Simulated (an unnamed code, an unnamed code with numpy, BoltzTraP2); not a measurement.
## Rb3SeBr (invented, antiperovskite type): deformation potentials from strained cells

What does a small strain do to the gap and valleys of Rb3SeBr (invented, antiperovskite type)? The cell was relaxed beforehand at this level; its volume lies 23.0 % under that of the starting entry.

Method: DFT PBEsol, scalar-relativistic, plane waves, PAW, in the unnamed code.

Report form: the programs' logs are mostly left out.

## (1) The structure

The structure is cubic, space group Pm-3m (No. 221). Conventional cell: a = 6.423 Å, b = 6.423 Å, c = 6.423 Å, α = 90.00°, β = 90.00°, γ = 90.00°. Br has 12 Rb at 4.54 Å nearest. Nearest to Se lie 6 Rb at 3.21 Å. Nearest to Rb lie 2 Se at 3.21 Å. Farther neighbours and most contacts between anions are not listed.

## (2) Tighter thresholds

The runs that follow take small differences, which need a base closer to rest than an ordinary relaxation gives.

input.yaml

```yaml
crystal:
  lattice:
    - [6.4227897347, 0.0, 0.0]
    - [0.0, 6.4227897347, 0.0]
    - [0.0, 0.0, 6.4227897347]
  atoms:
    - { symbol: Br, position: [0.0, 0.0, 0.0] }
    - { symbol: Se, position: [0.5, 0.5, 0.5] }
    - { symbol: Rb, position: [0.5, 0.5, 0.0] }
    - { symbol: Rb, position: [0.5, 0.0, 0.5] }
    - { symbol: Rb, position: [0.0, 0.5, 0.5] }
kpoints:
  mp_grid: { grid: [4, 4, 4] }
hamiltonian:
  xc: pbesol
scf:
  occupations: { method: fixed }
output:
  forces: true
  stress: true
  eigenvalues: true
relax:
  adjacent_minimum: "off"
  f_tol: 0.001
  max_steps: 60
  cell: { stress_tol: 0.01 }
```

Started as:

```bash
$ dft run input.yaml --threads 4 --pin off --max-ram 9216MiB --backend cpu --events-out ev --progress --plain --runs-dir out
```

Run time: 7.9 s. Hardware: 4 threads of Intel Xeon Platinum 8488C (Sapphire Rapids), shared host; peak memory 0.66 GiB.

The steps of the relaxation:

| step | energy less that of the first step (eV) | largest force component (eV/Å) | pressure (GPa) | volume (Å³) |
| --- | --- | --- | --- | --- |
| 1 | 0.0000 | 0.0000 | -0.04 | 264.95 |
| 2 | -0.0001 | 0.0000 | -0.03 | 264.67 |
| 3 | -0.0001 | 0.0000 | 0.00 | 263.99 |
| 4* | -0.0001 | 0.0000 | 0.00 | 263.99 |

Relaxation steps marked * repeat the geometry before them on a plane-wave basis chosen anew for their cell, so energy and pressure can jump there.

The run keeps the 48 symmetry operations that it works with, so distortions that break them were not tested.

| conventional cell, symmetrised | before | after | change |
| --- | --- | --- | --- |
| a (Å) | 6.423 | 6.415 | -0.1 % |
| b (Å) | 6.423 | 6.415 | -0.1 % |
| c (Å) | 6.423 | 6.415 | -0.1 % |
| volume (Å³/atom) | 52.99 | 52.80 | -0.4 % |

The relaxed structure:

```cif
data_structure
_symmetry_space_group_name_H-M 'P 1'
_symmetry_Int_Tables_number 1
_cell_length_a 6.4150
_cell_length_b 6.4150
_cell_length_c 6.4150
_cell_angle_alpha 90.000
_cell_angle_beta 90.000
_cell_angle_gamma 90.000
_cell_volume 263.99
loop_
_atom_site_label
_atom_site_type_symbol
_atom_site_fract_x
_atom_site_fract_y
_atom_site_fract_z
_atom_site_occupancy
Br1 Br 0.00000 0.00000 0.00000 1
Se2 Se 0.50000 0.50000 0.50000 1
Rb3 Rb 0.50000 0.50000 0.00000 1
Rb4 Rb 0.50000 0.00000 0.50000 1
Rb5 Rb 0.00000 0.50000 0.50000 1
```

Numbers from this step:

* free energy: -17817.2923 eV
* pressure: 2.72e-4 GPa
* energy per atom: -3563.4585 eV
* volume per atom: 52.80 Å³
* VBM k: 0, 0, 0
* CBM k: 0, 0, 0
* gap on the ground-state mesh: 1.350 eV
* direct gap on the ground-state mesh: 1.350 eV

The cell shrank by 0.4 % in volume.

## (3) Curvature at the band edges

The curvature is taken from levels at small steps around each extremum, in 13 directions and at two step lengths.

input.yaml

```yaml
crystal:
  lattice:
    - [6.4150028996, 0.0, 0.0]
    - [0.0, 6.4150028996, 0.0]
    - [0.0, 0.0, 6.4150028996]
  atoms:
    - { symbol: Br, position: [0.0, 0.0, 0.0] }
    - { symbol: Se, position: [0.5, 0.5, 0.5] }
    - { symbol: Rb, position: [0.5, 0.5, 0.0] }
    - { symbol: Rb, position: [0.5, 0.0, 0.5] }
    - { symbol: Rb, position: [0.0, 0.5, 0.5] }
kpoints:
  mp_grid: { grid: [4, 4, 4] }
hamiltonian:
  xc: pbesol
scf:
  occupations: { method: gaussian, width: 0.01 }
  n_extra_bands: 11
output:
  eigenvalues: true
  eigenstates:
    kpoints:
      - [0.0, 0.0, 0.0]
      - [0.008167835, 0.0, 0.0]
      - [0.0, 0.008167835, 0.0]
      - [0.0, 0.0, 0.008167835]
      - [0.005775532, 0.005775532, 0.0]
      - [0.005775532, -0.005775532, 0.0]
      - [0.005775532, 0.0, 0.005775532]
      - [0.005775532, 0.0, -0.005775532]
      [... 98 more points cut here ...]
checkpoint:
  read: start.run
  write: ck
  compress: false
  write_wavefunctions: false
  write_every: 100000
```

Wall time 13 s (4 threads); peak memory 0.83 GiB; 49 s of CPU time.

This step gave:

```yaml
free_energy: -17817.2926 eV
gap: 1.349 eV
gap_on_the_ground_state_mesh: 1.349 eV
direct_gap_on_the_ground_state_mesh: 1.349 eV
least_direct_gap_at_the_extrema: 1.349 eV
```

Principal masses from central differences at 0.008 and 0.03 1/Å; none where several bands meet, where no mass tensor could be fitted or where the gap at the point is too small for a parabola. Band extrema:

| band | point | k1 | k2 | k3 | valleys in the zone | degeneracy | E - E_VBM (eV) | direct gap there (eV) | m1 (m_e) | m2 (m_e) | m3 (m_e) | DOS mass of one valley (m_e) | conductivity mass (m_e) | non-parabolicity (1/eV) |
| --- | --- | --- | --- | --- | --- | --- | --- | --- | --- | --- | --- | --- | --- | --- |
| conduction | Γ | 0 | 0 | 0 | 1 | 1 | 1.349 | 1.349 | 0.377 | 0.377 | 0.377 | 0.377 | 0.377 | - |
| valence | Γ | 0 | 0 | 0 | 1 | 3 | 0 | 1.349 | - | - | - | - | - | - |

The refined gap is 1.349 eV, within a few meV of the value on the ground-state mesh. The valence top is threefold here, which spin–orbit coupling would split.

## (4) Strained cell: uniform, +0.5 %

Uniform scaling of the cell gives the volume potentials and the stiffness against it.

The cell differs from the one that the last finished run ended in (a 6.415 → 6.447 Å, b 6.415 → 6.447 Å, c 6.415 → 6.447 Å).

input.yaml

```yaml
crystal:
  lattice:
    - [6.447077914, 0.0, 0.0]
    - [0.0, 6.447077914, 0.0]
    - [0.0, 0.0, 6.447077914]
  atoms:
    - { symbol: Br, position: [0.0, 0.0, 0.0] }
    - { symbol: Se, position: [0.5, 0.5, 0.5] }
    - { symbol: Rb, position: [0.5, 0.5, 0.0] }
    - { symbol: Rb, position: [0.5, 0.0, 0.5] }
    - { symbol: Rb, position: [0.0, 0.5, 0.5] }
kpoints:
  mp_grid: { grid: [4, 4, 4] }
hamiltonian:
  xc: pbesol
scf:
  occupations: { method: gaussian, width: 0.01 }
  n_extra_bands: 9
output:
  forces: true
  stress: true
  eigenvalues: true
  eigenstates: { kpoints: [[0.0, 0.0, 0.0], [0.0, 0.0, 0.0]] }
  write_potential: true
  volumetric_format: npy
```

Run time: 1.8 s. Hardware: 4 threads; peak memory 0.65 GiB.

From the run's Fermi level; bands 1 to 25 are filled. Levels at the listed points:

| k1 | k2 | k3 | band 23 (eV) | band 24 (eV) | band 25 (eV) | band 26 (eV) | band 27 (eV) | band 28 (eV) |
| --- | --- | --- | --- | --- | --- | --- | --- | --- |
| 0 | 0 | 0 | -0.6804 | -0.6804 | -0.6804 | 0.6803 | 2.741 | 2.741 |
| 0 | 0 | 0 | -0.6804 | -0.6804 | -0.6804 | 0.6803 | 2.741 | 2.741 |

The pressure is -0.15 GPa.

The run ends at a pressure of -0.15 GPa.

## (5) Strained cell: uniform, -0.5 %

The same strain reversed: the difference of the two runs gives the linear term.

The cell differs from the one that the last finished run ended in (a 6.447 → 6.383 Å, b 6.447 → 6.383 Å, c 6.447 → 6.383 Å).

Changes to input.yaml since step 4:

```diff
@@ -2,5 +2,5 @@
   lattice:
-    - [6.447077914, 0.0, 0.0]
-    - [0.0, 6.447077914, 0.0]
-    - [0.0, 0.0, 6.447077914]
+    - [6.3829278851, 0.0, 0.0]
+    - [0.0, 6.3829278851, 0.0]
+    - [0.0, 0.0, 6.3829278851]
   atoms:
```

Run time: 3.2 s. Hardware: 4 threads; peak memory 0.66 GiB.

From the run's Fermi level; bands 1 to 25 are filled. Levels at the listed points:

| k1 | k2 | k3 | band 23 (eV) | band 24 (eV) | band 25 (eV) | band 26 (eV) | band 27 (eV) | band 28 (eV) |
| --- | --- | --- | --- | --- | --- | --- | --- | --- |
| 0 | 0 | 0 | -0.6688 | -0.6688 | -0.6688 | 0.6688 | 2.72 | 2.72 |
| 0 | 0 | 0 | -0.6688 | -0.6688 | -0.6688 | 0.6688 | 2.72 | 2.72 |

The pressure is 0.16 GPa.

The run ends at a pressure of 0.16 GPa.

## (6) Strained cell: along z, +0.5 %

A stretch along z lowers the symmetry: it can split degenerate edges and shift valleys on the z axis against those on x and y.

The cell differs from the one that the last finished run ended in (a 6.383 → 6.415 Å, b 6.383 → 6.415 Å, c 6.383 → 6.447 Å).

Changes to input.yaml since step 5:

```diff
@@ -2,5 +2,5 @@
   lattice:
-    - [6.3829278851, 0.0, 0.0]
-    - [0.0, 6.3829278851, 0.0]
-    - [0.0, 0.0, 6.3829278851]
+    - [6.4150028996, 0.0, 0.0]
+    - [0.0, 6.4150028996, 0.0]
+    - [0.0, 0.0, 6.447077914]
   atoms:
```

Run time: 3.6 s. Hardware: 4 threads; peak memory 0.69 GiB.

From the run's Fermi level; bands 1 to 25 are filled. Levels at the listed points:

| k1 | k2 | k3 | band 23 (eV) | band 24 (eV) | band 25 (eV) | band 26 (eV) | band 27 (eV) | band 28 (eV) |
| --- | --- | --- | --- | --- | --- | --- | --- | --- |
| 0 | 0 | 0 | -0.694 | -0.6732 | -0.6732 | 0.6731 | 2.722 | 2.739 |
| 0 | 0 | 0 | -0.694 | -0.6732 | -0.6732 | 0.6731 | 2.722 | 2.739 |

At this level the gap is 1.35 eV on the k-mesh of the self-consistent run, which can miss the band edges.

## (7) Strained cell: along z, -0.5 %

The cell differs from the one that the last finished run ended in (c 6.447 → 6.383 Å).

Changes to input.yaml since step 6:

```diff
@@ -4,3 +4,3 @@
     - [0.0, 6.4150028996, 0.0]
-    - [0.0, 0.0, 6.447077914]
+    - [0.0, 0.0, 6.3829278851]
   atoms:
```

Elapsed: 3.8 s, on 4 threads; peak memory 0.68 GiB; 13 s of CPU time.

From the run's Fermi level; bands 1 to 25 are filled. Levels at the listed points:

| k1 | k2 | k3 | band 23 (eV) | band 24 (eV) | band 25 (eV) | band 26 (eV) | band 27 (eV) | band 28 (eV) |
| --- | --- | --- | --- | --- | --- | --- | --- | --- |
| 0 | 0 | 0 | -0.6874 | -0.6874 | -0.6655 | 0.6655 | 2.711 | 2.729 |
| 0 | 0 | 0 | -0.6874 | -0.6874 | -0.6655 | 0.6655 | 2.711 | 2.729 |

The run ends at a pressure of 0.05 GPa.

## (8) Strained cell: shear along [111], +0.5 %

A shear along [111] gives the trigonal potential and C44.

The cell differs from the one that the last finished run ended in (c 6.383 → 6.415 Å, α 90.0 → 89.4°, β 90.0 → 89.4°, γ 90.0 → 89.4°).

Changes to input.yaml since step 7:

```diff
@@ -2,5 +2,5 @@
   lattice:
-    - [6.4150028996, 0.0, 0.0]
-    - [0.0, 6.4150028996, 0.0]
-    - [0.0, 0.0, 6.3829278851]
+    - [6.4150028996, 0.0320750145, 0.0320750145]
+    - [0.0320750145, 6.4150028996, 0.0320750145]
+    - [0.0320750145, 0.0320750145, 6.4150028996]
   atoms:
```

It took 3.3 s on 4 threads; peak memory 0.66 GiB.

From the run's Fermi level; bands 1 to 25 are filled. Levels at the listed points:

| k1 | k2 | k3 | band 23 (eV) | band 24 (eV) | band 25 (eV) | band 26 (eV) | band 27 (eV) | band 28 (eV) |
| --- | --- | --- | --- | --- | --- | --- | --- | --- |
| 0 | 0 | 0 | -0.6758 | -0.6744 | -0.6744 | 0.6744 | 2.731 | 2.731 |
| 0 | 0 | 0 | -0.6758 | -0.6744 | -0.6744 | 0.6744 | 2.731 | 2.731 |

The run ends at a pressure of 0.00 GPa.

## (9) Strained cell: shear along [111], -0.5 %

The opposite sign, so that central differences cancel the even orders.

The cell differs from the one that the last finished run ended in (α 89.4 → 90.6°, β 89.4 → 90.6°, γ 89.4 → 90.6°).

Changes to input.yaml since step 8:

```diff
@@ -2,5 +2,5 @@
   lattice:
-    - [6.4150028996, 0.0320750145, 0.0320750145]
-    - [0.0320750145, 6.4150028996, 0.0320750145]
-    - [0.0320750145, 0.0320750145, 6.4150028996]
+    - [6.4150028996, -0.0320750145, -0.0320750145]
+    - [-0.0320750145, 6.4150028996, -0.0320750145]
+    - [-0.0320750145, -0.0320750145, 6.4150028996]
   atoms:
```

Elapsed: 3.5 s, on 4 threads; peak memory 0.65 GiB; 12 s of CPU time.

From the run's Fermi level; bands 1 to 25 are filled. Levels at the listed points:

| k1 | k2 | k3 | band 23 (eV) | band 24 (eV) | band 25 (eV) | band 26 (eV) | band 27 (eV) | band 28 (eV) |
| --- | --- | --- | --- | --- | --- | --- | --- | --- |
| 0 | 0 | 0 | -0.6758 | -0.6758 | -0.674 | 0.674 | 2.73 | 2.73 |
| 0 | 0 | 0 | -0.6758 | -0.6758 | -0.674 | 0.674 | 2.73 | 2.73 |

The run ends at a pressure of 0.00 GPa.

## (10) Deformation potentials

Levels of different cells share no zero. Differences between bands need none; single edges are taken against the potential at the nuclei and a deep semicore band.

This step: DFT PBEsol, scalar-relativistic, plane waves, PAW (unnamed code with numpy post-processing).

Numbers from this step:

```
bulk modulus                            : 10.1 GPa
conduction volume potential             : 0.425 eV, from the deepest semicore band
valence volume potential                : -0.343 eV, from the deepest semicore band
C11                                     : 28.2 GPa
C12                                     : 1.1 GPa
C44                                     : 2.1 GPa
shear deformation potential b           : -1.426 eV (Bir-Pikus, valence band at Γ)
shear deformation potential d           : -0.063 eV (Bir-Pikus, valence band at Γ)
effective acoustic potentials           : 0.43, 2.43 eV, electrons and holes, as the scattering model takes them: the volume part, with a shear part where a uniaxial potential or b and d were obtained; below cubic symmetry the r.m.s. over the strain directions that were run, each counted once
volume deformation potential of the gap : 0.768 eV, dE_gap/dlnV
pressure coefficient of the gap         : -75.8 meV/GPa
```

Central differences at +-0.005; hydro per unit volume strain; trig: xy = yz = xz; mean over a degenerate set; potential at the nuclei: smooth potential under a Gaussian of 0.2 Å, mean over atoms; neither reference gives absolute potentials. Deformation, by row:

| strain | band | point | kx (Å⁻¹) | ky (Å⁻¹) | kz (Å⁻¹) | dE/d(strain), from the electrostatic potential at the nuclei (eV) | the same from the deepest semicore band (eV) | lowest branch less the mean (eV) | highest branch less the mean (eV) |
| --- | --- | --- | --- | --- | --- | --- | --- | --- | --- |
| hydro | conduction | Γ | 0 | 0 | 0 | 0.684 | 0.425 | - | - |
| hydro | valence | Γ | 0 | 0 | 0 | -0.084 | -0.343 | 0 | 0 |
| zz | conduction | Γ | 0 | 0 | 0 | 0.677 | 0.411 | - | - |
| zz | valence | Γ | 0 | 0 | 0 | -0.085 | -0.351 | -2.853 | 1.426 |
| trig | conduction | Γ | 0 | 0 | 0 | 0.008 | 0.006 | - | - |
| trig | valence | Γ | 0 | 0 | 0 | 0.003 | 0.002 | -0.217 | 0.108 |

One per cent more volume, by uniform scaling, moves the gap of 1.35 eV by +8 meV.

## (11) Outcome

```json
{"bulk modulus": "10.1 GPa", "conduction volume potential": "0.425 eV, from the deepest semicore band", "valence volume potential": "-0.343 eV, from the deepest semicore band", "C11": "28.2 GPa", "C12": "1.1 GPa", "C44": "2.1 GPa", "shear deformation potential b": "-1.426 eV (Bir-Pikus, valence band at Γ)", "shear deformation potential d": "-0.063 eV (Bir-Pikus, valence band at Γ)", "effective acoustic potentials": "0.43, 2.43 eV, electrons and holes, as the scattering model takes them: the volume part, with a shear part where a uniaxial potential or b and d were obtained; below cubic symmetry the r.m.s. over the strain directions that were run, each counted once", "volume deformation potential of the gap": "0.768 eV, dE_gap/dlnV", "pressure coefficient of the gap": "-75.8 meV/GPa"}
```

**Reading.** The gap changes by 0.77 eV per unit of uniform volume strain, and by -76 meV per GPa of hydrostatic pressure. Uniform shrinking of the cell narrows the gap. Differences between bands need no reference. Shifts of a single edge depend on the reference, and neither one used here is absolute. Spin–orbit coupling is left out, which can shift and split bands of the heavier elements. The structure was built on a prototype and is not known to exist; its stability against other structures was not tested. A zone-centre mode is imaginary: this structure is unstable and would distort.

[Launcher and loader lines and one remark on files are left out of these logs.]

[Logs are printed without paths, hosts, clocks, repeated set-up lines and the standing remarks that a program may print on its own settings, such as how far it seeks lower states.]

[Hosts, paths, dates, database ids (printed as entryN), source tags and the programs' standing remarks are cut or masked in the printed files.]
